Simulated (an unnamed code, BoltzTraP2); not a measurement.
# Band extrema and thermoelectric coefficients of CaBi2W (invented, alpha-NaFeO2 type), part 2 of 4

Aim: where do the bands of CaBi2W (invented, alpha-NaFeO2 type) have their extrema, how heavy are electrons and holes, and what Seebeck coefficient follows?

unnamed code; DFT PBEsol, scalar-relativistic, plane waves, PAW.

So far, gap on the ground-state mesh (eV): step 3 (rough relaxation) 0.216.

### Step 4. Relaxing the structure

Band edges move by tens of meV for each per cent of volume, so cell and ions are relaxed before anything is read from the bands.

input.yaml

```yaml
crystal:
  lattice:
    - [1.9714985939, 1.1382452439, 7.7827453049]
    - [-1.9714985939, 1.1382452439, 7.7827453049]
    - [0.0, -2.2764904878, 7.7827453049]
  atoms:
    - { symbol: Ca, position: [1.0, 0.0, 0.0] }
    - { symbol: W, position: [0.5, 0.5, 0.5] }
    - { symbol: Bi, position: [0.2384523997, 0.2384523997, 0.2384523997] }
    - { symbol: Bi, position: [0.7615476003, 0.7615476003, 0.7615476003] }
kpoints:
  mp_grid: { grid: [12, 12, 12] }
hamiltonian:
  xc: pbesol
scf:
  occupations: { method: gaussian, width: 0.01 }
output:
  forces: true
  stress: true
  eigenvalues: true
  write_density: true
  write_potential: true
  elf: true
  volumetric_format: npy
relax:
  adjacent_minimum: "off"
  f_tol: 0.005
  max_steps: 80
  cell: { stress_tol: 0.05 }
```

The run is started by

```console
$ dft run input.yaml --threads 2 --pin off --max-ram 5120MiB --backend cpu --events-out ev --progress --plain --runs-dir out
```

Numbers of over 12 decimals in the logs are rounded to 6 here.

Log:

```text
[...]
Crystal: 4 atoms, lattice volume = 104.789 Å³
Basis set: ecut = 420 eV, 2079 PW (Γ), FFT grids on a1−a2, a2, −a2+a3, exchange–correlation on 54×120×54 points (8 copies of the dense FFT grid, shifted against one another)
Bands: 33, of which v1, the nominal top of the filled ones, is band 27 counted from 1 (26 counted from 0)
Symmetry: 12 space group operations
[...]
k-points: 189 of 1728
[...]
SCF iter   1: F=—  HF=-36533.033334 eV  |F-HF|=—  |Δ(HF+E_count)|=         —  Δρ=8.08e-3  dr2=2.15e-1  ethr=1.77e-3  ⟨swp⟩=9.4  Hψ=32929  notcnv=0
[...]
SCF iter   7: F=-36533.011929 eV  HF=-36533.011929 eV  |F-HF|=3.27e-10  |Δ(HF+E_count)|=   2.81e-8  Δρ=1.41e-6  dr2=2.20e-9  ethr=1.85e-10  ⟨swp⟩=8.1  Hψ=38295  notcnv=0
SCF 1 converged in 7 iterations: F = -36533.011929 eV  dr2 = 2.20e-9
[...]
relax step   1: F+E_penalty+E_count = -36533.01192937 eV  Δ(F+E_penalty+E_count) = +0.000e0 eV  max|allowed force component| = 4.265e-2 eV/Å  Δτ_max = 0.0000 Å  P = -0.000 GPa  Ω = 104.789 Å³  (7 SCF iters, dr2 threshold 1.00e-7 eV, accepted)
Crystal: 4 atoms, lattice volume = 104.942 Å³
Basis set: ecut = 420 eV, 2077 PW (Γ), FFT grids on a1−a2, a2, −a2+a3, exchange–correlation on 54×120×54 points (8 copies of the dense FFT grid, shifted against one another)
[...]
SCF iter   6: F=-36533.011968 eV  HF=-36533.011968 eV  |F-HF|=4.66e-10  |Δ(HF+E_count)|=   1.80e-9  Δρ=1.13e-6  dr2=1.92e-9  ethr=8.46e-11  ⟨swp⟩=6.4  Hψ=41409  notcnv=0
SCF 2 converged in 6 iterations: F = -36533.011968 eV  dr2 = 1.92e-9
relax step   2: F+E_penalty+E_count = -36533.01196821 eV  Δ(F+E_penalty+E_count) = -3.884e-5 eV  max|allowed force component| = 9.082e-2 eV/Å  Δτ_max = 0.0117 Å  P = +0.214 GPa  Ω = 104.942 Å³  energy of the carried Pulay correction = -2.381e-5 eV  (6 SCF iters, dr2 threshold 1.14e-7 eV, accepted)
Crystal: 4 atoms, lattice volume = 105.015 Å³
[...]
SCF iter   6: F=-36533.012667 eV  HF=-36533.012667 eV  |F-HF|=3.57e-10  |Δ(HF+E_count)|=  5.82e-10  Δρ=5.54e-7  dr2=5.02e-10  ethr=1.14e-11  ⟨swp⟩=6.1  Hψ=38438  notcnv=0
SCF 3 converged in 6 iterations: F = -36533.012667 eV  dr2 = 5.02e-10
relax step   3: F+E_penalty+E_count = -36533.01266658 eV  Δ(F+E_penalty+E_count) = -6.984e-4 eV  max|allowed force component| = 1.545e-2 eV/Å  Δτ_max = 0.0060 Å  P = +0.014 GPa  Ω = 105.015 Å³  energy of the carried Pulay correction = -3.516e-5 eV  (6 SCF iters, dr2 threshold 4.00e-7 eV, accepted)
[...]
relax step   4: F+E_penalty+E_count = -36533.01279669 eV  Δ(F+E_penalty+E_count) = -1.301e-4 eV  max|allowed force component| = 7.619e-5 eV/Å  Δτ_max = 0.0014 Å  P = -0.026 GPa  Ω = 105.047 Å³  energy of the carried Pulay correction = -4.021e-5 eV  (6 SCF iters, dr2 threshold 1.49e-8 eV, accepted)
[...]
relax step   5: F+E_penalty+E_count = -36533.01284717 eV  Δ(F+E_penalty+E_count) = -5.048e-5 eV  max|allowed force component| = 2.486e-3 eV/Å  Δτ_max = 0.0006 Å  P = -0.016 GPa  Ω = 105.042 Å³  energy of the carried Pulay correction = -3.939e-5 eV  (6 SCF iters, accepted)
Basis set: ecut = 420 eV, 2065 PW (Γ), FFT grids on a1−a2, a2, −a2+a3, exchange–correlation on 54×108×54 points (8 copies of the dense FFT grid, shifted against one another)
[...]
SCF iter   6: F=-36533.012886 eV  HF=-36533.012886 eV  |F-HF|=0.00e0  |Δ(HF+E_count)|=  2.18e-11  Δρ=7.99e-8  dr2=4.82e-12  ethr=1.00e-12  ⟨swp⟩=5.0  Hψ=29087  notcnv=0
SCF 6 converged in 6 iterations: F = -36533.012886 eV  dr2 = 4.82e-12
relax step   6: F+E_penalty+E_count = -36533.01288628 eV  Δ(F+E_penalty+E_count) = -3.911e-5 eV  max|allowed force component| = 2.510e-3 eV/Å  Δτ_max = 0.0000 Å  P = -0.016 GPa  Ω = 105.042 Å³  stress off target by 2.07e-2 GPa  SCF on the basis re-selected at this cell (its energy is not comparable with the rows above)  (6 SCF iters)
basis re-selected at this cell: Δ(F+E_penalty+E_count) = -3.911e-5 eV, ΔP = -0.000 GPa vs the last step (what re-selecting the basis moved, of the pressure what is left beyond the Pulay correction that the steps carried, after the strain that the cell walked since its last selection, with what the two solves' SCF thresholds leave and, on support functions, any second-order correction that the steps lacked; it is no measure of the basis error at this ecutwfc). The dense FFT grid was sized anew with the basis: this SCF ran on 27×54×27 points, the steps before it on 27×60×27, so part of this shift can come from that change (see relax.cell in the input reference). [rest of the remark cut]
SCF converged after 6 iterations
Free energy (F): -36533.012886 eV
[...]
Internal energy: -36533.012886 eV  (E = F + TS)
E sigma→0 (E₀):  -36533.012886 eV
Fermi energy:    12.600550 eV
[...]
--- Forces (eV/Å), atoms counted from 1 ---
  atom   1  Ca     0.00000000    -0.00000000    -0.00000000
  atom   2  W     -0.00000000     0.00000000     0.00000000
  atom   3  Bi     0.00000000     0.00000000    -0.00251044
  atom   4  Bi    -0.00000000     0.00000000     0.00251044
  max |Σ_I F_I| component: 4.63e-18 eV/Å
--- Stress (GPa, compression-positive) ---
       -0.013404       0.000000       0.000000
        0.000000      -0.013404      -0.000000
        0.000000      -0.000000      -0.020668
  P = ⅓ Tr σ = -0.0158 GPa (-0.158 kbar)
--- Band table (eV; the first three rows and the last of 189) ---
  k-point 0: bands = [... 23 lower, 11.6578, 11.9958, 11.9958, 12.2160, 13.8075, 14.1766, 14.1766, 14.2465, ... 2 higher]
  k-point 1: bands = [... 23 lower, 11.6608, 11.7307, 11.8708, 12.2430, 13.1806, 14.0133, 14.0308, 14.3061, ... 2 higher]
  k-point 2: bands = [... 23 lower, 10.7428, 11.5999, 11.6956, 11.9911, 12.7996, 13.7555, 14.0329, 14.3338, ... 2 higher]
  k-point 188: bands = [... 23 lower, 10.0657, 12.0125, 12.0125, 12.5655, 13.0474, 13.0474, 14.3893, 15.2030, ... 2 higher]
--- Relaxed structure (5 steps of the walk, 5 accepted, 1 SCFs on fresh bases) ---
[...]
cell:  # Å, volume = 105.0421 Å³
    - [1.981650, 1.144106, 7.721805]
    - [-1.981650, 1.144106, 7.721805]
    - [0, -2.288213, 7.721805]
  atoms:
    - { symbol: Ca, position: [1.0, 1.1102230246251565e-16, 0.0] }
    - { symbol: W, position: [0.5, 0.5, 0.5] }
    - { symbol: Bi, position: [0.238294, 0.238294, 0.238294] }
    - { symbol: Bi, position: [0.761706, 0.761706, 0.761706] }
```

It took 1.8 min on 2 threads of Arm Neoverse V2, shared host; peak memory 0.76 GiB; 3.5 min of CPU time.

The steps of the relaxation:

```csv
step,energy less that of the first step (eV),largest force component (eV/Å),pressure (GPa),volume (Å³)
1,0.0000,0.0426,0.00,104.79
2,0.0000,0.0908,0.21,104.94
3,-0.0007,0.0154,0.01,105.01
4,-0.0009,0.0001,-0.03,105.05
5,-0.0009,0.0025,-0.02,105.04
6*,-0.0010,0.0025,-0.02,105.04
```

Relaxation steps marked * repeat the geometry before them on a plane-wave basis chosen anew for their cell, so energy and pressure can jump there.

The run keeps the 12 symmetry operations that it works with, so distortions that break them were not tested.

```csv
"conventional cell, symmetrised",before,after,change
a (Å),3.943,3.963,+0.5 %
b (Å),3.943,3.963,+0.5 %
c (Å),23.348,23.165,-0.8 %
volume (Å³/atom),26.20,26.26,+0.2 %
```

The relaxed structure:

```xyz
4
Lattice="1.9817 1.1441 7.7218 -1.9817 1.1441 7.7218 0.0000 -2.2882 7.7218" Properties=species:S:1:pos:R:3 pbc="T T T"
Ca    1.9817    1.1441    7.7218
W     0.0000    0.0000   11.5827
Bi    0.0000    0.0000    5.5202
Bi    0.0000    0.0000   17.6452
```

This step gave:

```yaml
free_energy: -36533.0129 eV
pressure: -0.01583 GPa
energy_per_atom: -9133.2532 eV
volume_per_atom: 26.26 Å³
cbm_k: 0.08333, -0.1667, -0.1667
gap_on_the_ground_state_mesh: 0.07223 eV
direct_gap_on_the_ground_state_mesh: 0.2594 eV
```

Electrostatic potential energy in the ac plane of the cell as run, not the conventional one, at fractional y = 0.000, with atoms of Ca within 0.2 Å of it. With pseudopotentials it is smooth inside the atoms' cores, unlike the true potential.

Ten even steps from '_' (-37 eV) to '@' (16 eV), each cell a mean:
```
____..**%%@@@@@@@@@@@@@@@@@@@@@@@@@@@@@@%%++__
______::##%%@@@@@@%%@@@@@@@@@@@@@@@@@@@@@@%%++
++..____==##%%@@@@%%%%%%@@@@@@@@@@@@@@@@@@@@%%
%%**--::--**%%@@@@%%######%%@@@@@@@@@@@@@@@@@@
@@%%##++==**##%%@@%%##****##%%@@@@@@@@@@@@@@@@
@@@@%%%%######%%@@@@%%##++==**%%@@@@@@@@@@@@@@
@@@@@@@@%%%%%%%%@@@@@@%%**==--++%%@@@@@@@@@@@@
@@@@@@@@@@%%%%%%@@@@@@@@##++----++%%@@@@@@@@@@
@@@@%%%%@@@@@@@@@@@@@@@@@@##++----**%%@@@@@@@@
@@@@%%%%%%%%@@@@@@@@@@@@@@@@##++====##%%@@@@@@
@@@@%%######%%@@@@@@@@@@@@@@@@##**++**##@@@@@@
@@@@@@%%******%%@@@@@@@@@@@@@@@@%%##**##%%@@@@
@@@@@@%%##++==**##@@@@@@@@@@@@@@@@%%####%%@@@@
@@@@@@@@%%**==--++##@@@@@@@@@@@@@@@@%%%%%%%%@@
@@@@@@@@@@%%**----++##@@@@@@@@@@@@@@@@@@@@@@@@
@@@@@@@@@@@@%%++----**%%@@@@@@%%%%%%%%@@@@@@@@
@@@@@@@@@@@@@@%%**====**%%@@@@%%%%####%%%%@@@@
@@@@@@@@@@@@@@@@%%**++**##%%@@%%%%##****##%%@@
@@@@@@@@@@@@@@@@@@%%##**##%%@@@@%%##==--==##%%
%%@@@@@@@@@@@@@@@@@@%%%%##%%%%@@@@%%++::__::**
++%%@@@@@@@@@@@@@@@@@@@@%%%%%%@@@@%%##--____..
..++%%@@@@@@@@@@@@@@@@@@@@@@@@@@@@@@%%**..____
__..++%%@@@@@@@@@@@@@@@@@@@@@@@@@@@@@@%%++____
```
Columns run along a (8.1 Å; values clipped at the 3rd and 97th percentile), rows up along c (8.1 Å). Atoms in or near the plane, at fractional coordinates: Ca at (0.00, 0.00).

Valence density in the ac plane of the cell as run, not the conventional one, at fractional y = 0.000, with atoms of Ca within 0.2 Å of it. It is the smooth field of the valence electrons, not physical close to the nuclei.

Ten steps, logarithmic in the rise over the least value, from '0' (0.1 e/Å³) to '9' (6.3 e/Å³), each cell a mean:
```
99851011222211111000268
89974111222221110000026
58986311233332110000002
25777421234443211000000
01356531124454321100000
01124431123456543110000
11111221012356654311001
12221111001245665421111
22222110000124566532111
22333321000012456643211
12344432100001245554321
12244543210000123444322
11234565421000012344322
11123566542100001223322
11112456654210000112222
11111345665321011111111
10001134566432112332111
00000113455543112454310
00000011234443211467641
10000001123443221257875
52000001112233221137998
85200001111222221115899
98510011111112211002589
```
Columns run along a (8.1 Å), rows up along c (8.1 Å). Atoms in or near the plane, at fractional coordinates: Ca at (0.00, 0.00).

ELF in the ac plane of the cell as run, not the conventional one, at fractional y = 0.000, with atoms of Ca within 0.2 Å of it. It is the smooth field of the valence electrons, not physical close to the nuclei.

Ten even steps from '_' (0.04) to '@' (0.85), each cell a mean:
```
@@@@@@++__..::----======------::::....__..**@@
@@@@@@@@==__::============--::::......____..**
**@@@@@@##::..--============--::....________..
__++%%@@@@++..::==============::....__________
____--##%%**::__--++============::....____....
::..__..--==::__..==++============::..........
----::..__....____--++++============::......::
--======::..______..==++++============::::::::
--======++==::______::++++++============--::--
========++++++--......--++++++============----
--==========++++==--..::--++++++============--
--============++**++--::::--++++++============
----============++**++--....::==++++==========
------============++**++--..__..--==++========
--::::--============++**==..______..--======--
--::::::::============++++--__________::--==--
::::......::============++++::__..::::....::::
............::============++==....==**++::__..
__________....::==========++++::__--%%@@##==__
__________....::--==============....##@@@@@@++
**..______....::::--============::__--%%@@@@@@
@@**..____..::::::----==========--..__++@@@@@@
@@@@**____..::------------==------::____**@@@@
```
Columns run along a (8.1 Å), rows up along c (8.1 Å). Atoms in or near the plane, at fractional coordinates: Ca at (0.00, 0.00).

### Step 5. Tighter thresholds

The runs that follow take small differences, which need a base closer to rest than an ordinary relaxation gives.

input.yaml

```yaml
crystal:
  lattice:
    - [1.9816504695, 1.144106432, 7.7218052033]
    - [-1.9816504695, 1.144106432, 7.7218052033]
    - [0.0, -2.2882128641, 7.7218052033]
  atoms:
    - { symbol: Ca, position: [1.0, 0.0, 0.0] }
    - { symbol: W, position: [0.5, 0.5, 0.5] }
    - { symbol: Bi, position: [0.2382941689, 0.2382941689, 0.2382941689] }
    - { symbol: Bi, position: [0.7617058311, 0.7617058311, 0.7617058311] }
kpoints:
  mp_grid: { grid: [12, 12, 12] }
hamiltonian:
  xc: pbesol
scf:
  occupations: { method: gaussian, width: 0.01 }
output:
  forces: true
  stress: true
  eigenvalues: true
relax:
  adjacent_minimum: "off"
  f_tol: 0.001
  max_steps: 60
  cell: { stress_tol: 0.01 }
```

Log:

```text
[...]
Crystal: 4 atoms, lattice volume = 105.042 Å³
Basis set: ecut = 420 eV, 2065 PW (Γ), FFT grids on a1−a3, a2−a3, a3, exchange–correlation on 54×54×108 points (8 copies of the dense FFT grid, shifted against one another)
Bands: 33, of which v1, the nominal top of the filled ones, is band 27 counted from 1 (26 counted from 0)
Symmetry: 12 space group operations
[...]
--- Relaxed structure (3 steps of the walk, 2 accepted, 1 SCFs on fresh bases) ---
[...]
cell:  # Å, volume = 105.0251 Å³
    - [1.981598, 1.144076, 7.720963]
    - [-1.981598, 1.144076, 7.720963]
    - [0, -2.288152, 7.720963]
  atoms:
    - { symbol: Ca, position: [1.0, 5.551115123125783e-17, 0.0] }
    - { symbol: W, position: [0.500000, 0.500000, 0.500000] }
    - { symbol: Bi, position: [0.238291, 0.238291, 0.238291] }
    - { symbol: Bi, position: [0.761709, 0.761709, 0.761709] }
[key lines of the parts left out:]
SCF converged after 10 iterations
Free energy (F): -36533.012888 eV
Fermi energy:    12.603442 eV
P = ⅓ Tr σ = -0.0005 GPa (-0.005 kbar)
```

Run time: 69 s. Hardware: 2 threads; peak memory 0.75 GiB; 2.3 min of CPU time.

Little changed from the start: no atom moved by 0.005 Å and no cell edge by 0.1 %.

This step gave:

```yaml
pressure: -4.92e-4 GPa
gap_on_the_ground_state_mesh: 0.07210 eV
direct_gap_on_the_ground_state_mesh: 0.2598 eV
```

Between step 4 and this run (other force threshold) the value for the gap on the ground-state mesh moves from 0.0722 eV to 0.0721 eV.

### Step 6. Band mesh and path

Transport needs the bands over the whole zone. They are solved at fixed density on 18×18×18 points, with empty bands.

input.yaml

```yaml
crystal:
  lattice:
    - [1.9815975859, 1.1440758996, 7.7209631685]
    - [-1.9815975859, 1.1440758996, 7.7209631685]
    - [0.0, -2.2881517993, 7.7209631684]
  atoms:
    - { symbol: Ca, position: [1.0, 0.0, 0.0] }
    - { symbol: W, position: [0.5, 0.5, 0.5] }
    - { symbol: Bi, position: [0.2382909196, 0.2382909196, 0.2382909196] }
    - { symbol: Bi, position: [0.7617090804, 0.7617090804, 0.7617090804] }
kpoints:
  mp_grid: { grid: [12, 12, 12] }
  band_path:
    path:
      - [[0.0, 0.0, 0.0], [0.5, 0.5, 0.5], [0.81869555, 0.18130445, 0.5]]
      - [[0.5, -0.18130445, 0.18130445], [0.5, 0.0, 0.0], [0.0, 0.0, 0.0], [0.34065223, -0.34065223, 0.0]]
      - [[0.65934777, 0.0, 0.34065223], [0.5, 0.0, 0.5], [0.0, 0.0, 0.0]]
    npoints: 8
hamiltonian:
  xc: pbesol
scf:
  occupations: { method: gaussian, width: 0.01 }
  n_extra_bands: 10
output:
  eigenvalues: true
  boltztrap: { nscf_kmesh: [18, 18, 18] }
checkpoint:
  read: start.run
  write: ck
  compress: false
  write_wavefunctions: false
  write_every: 100000
```

Log:

```text
Warning: checkpoint.read: basis.xc_grid differs: saved 2, current 1 (points along each axis for each point of the dense box; where the key is left out runs that use forces, runs that use the stress, dielectric runs by a finite field, finite-displacement phonons, runs of phonons.displacement_patterns under a GGA or a meta-GGA, phonons by method: dfpt, dielectric runs by the response, runs on support functions, runs on [...]
[...]
Crystal: 4 atoms, lattice volume = 105.025 Å³
Basis set: ecut = 420 eV, 2065 PW (Γ), FFT grids on a1−a3, a2−a3, a3
Bands: 37, of which v1, the nominal top of the filled ones, is band 27 counted from 1 (26 counted from 0)
Symmetry: 12 space group operations
[...]
k-points: 189 of 1728
[...]
SCF iter   6: F=-36533.012876 eV  HF=-36533.012876 eV  |F-HF|=8.15e-10  |Δ(HF+E_count)|=  4.44e-10  Δρ=1.54e-6  dr2=1.17e-9  ethr=4.30e-12  ⟨swp⟩=1.1  Hψ=14851  notcnv=0
SCF 1 converged in 6 iterations: F = -36533.012876 eV  dr2 = 1.17e-9
[...]
NSCF: frozen V_eff on 59 k-points
[...]
SCF converged after 6 iterations
Free energy (F): -36533.012876 eV
[...]
Internal energy: -36533.012876 eV  (E = F + TS)
E sigma→0 (E₀):  -36533.012876 eV
Fermi energy:    12.603444 eV
[...]
--- Band table (eV; the first three rows and the last of 189) ---
  k-point 0: bands = [... 23 lower, 11.6606, 11.9981, 11.9981, 12.2194, 13.8108, 14.1792, 14.1792, 14.2493, ... 6 higher]
  k-point 1: bands = [... 23 lower, 11.6635, 11.7331, 11.8730, 12.2461, 13.1836, 14.0159, 14.0337, 14.3090, ... 6 higher]
  k-point 2: bands = [... 23 lower, 10.7450, 11.6020, 11.6983, 11.9939, 12.8027, 13.7581, 14.0359, 14.3368, ... 6 higher]
  k-point 188: bands = [... 23 lower, 10.0673, 12.0147, 12.0147, 12.5685, 13.0498, 13.0498, 14.3921, 15.2058, ... 6 higher]
```

Run time: 54 s. Hardware: 2 threads; peak memory 1.1 GiB.

Electronic bands along the path, in eV, zero at the Fermi level of the run; # counts the bands kept:

```csv
point,#4,#5,#6,#7,#8,#9,#10,#11
Γ,-0.94,-0.60,-0.60,-0.38,1.21,1.58,1.58,1.65
halfway,-2.16,-0.60,-0.60,-0.08,0.77,0.77,1.62,2.55
T,-2.54,-0.59,-0.59,-0.04,0.45,0.45,1.79,2.60
halfway,-2.36,-2.26,-1.38,-0.51,0.21,0.94,1.38,1.59
H2,-3.02,-2.76,-2.62,-0.24,0.19,0.40,1.36,1.63
jump to H0,-3.02,-2.76,-2.62,-0.24,0.19,0.40,1.36,1.63
halfway,-2.86,-2.69,-2.62,-0.13,0.29,0.37,1.35,1.75
L,-2.67,-2.51,-1.03,-0.98,0.17,0.39,0.96,1.89
halfway,-2.38,-1.23,-1.22,-0.91,0.28,0.84,1.36,1.91
Γ,-0.94,-0.60,-0.60,-0.38,1.21,1.58,1.58,1.65
halfway,-2.44,-2.16,-1.46,-0.60,0.27,0.95,1.38,1.90
S0,-2.99,-2.81,-2.64,-0.24,0.20,0.43,1.30,1.85
jump to S2,-2.99,-2.81,-2.64,-0.24,0.20,0.43,1.30,1.85
halfway,-2.88,-2.60,-2.05,-0.58,0.26,0.32,1.04,1.80
F,-2.61,-1.84,-1.43,-0.71,0.17,0.38,0.76,1.64
halfway,-2.34,-1.61,-1.27,-0.73,0.08,0.75,1.57,1.66
Γ,-0.94,-0.60,-0.60,-0.38,1.21,1.58,1.58,1.65
```

No band crosses the Fermi level on this path.

[end of part 2 of 4]

[Launcher and loader lines and one remark on files are left out of these logs.]

[Logs are printed without paths, hosts, clocks, repeated set-up lines and the standing remarks that a program may print on its own settings, such as how far it seeks lower states.]

[Hosts, paths, dates, database ids (printed as entryN), source tags and the programs' standing remarks are cut or masked in the printed files.]
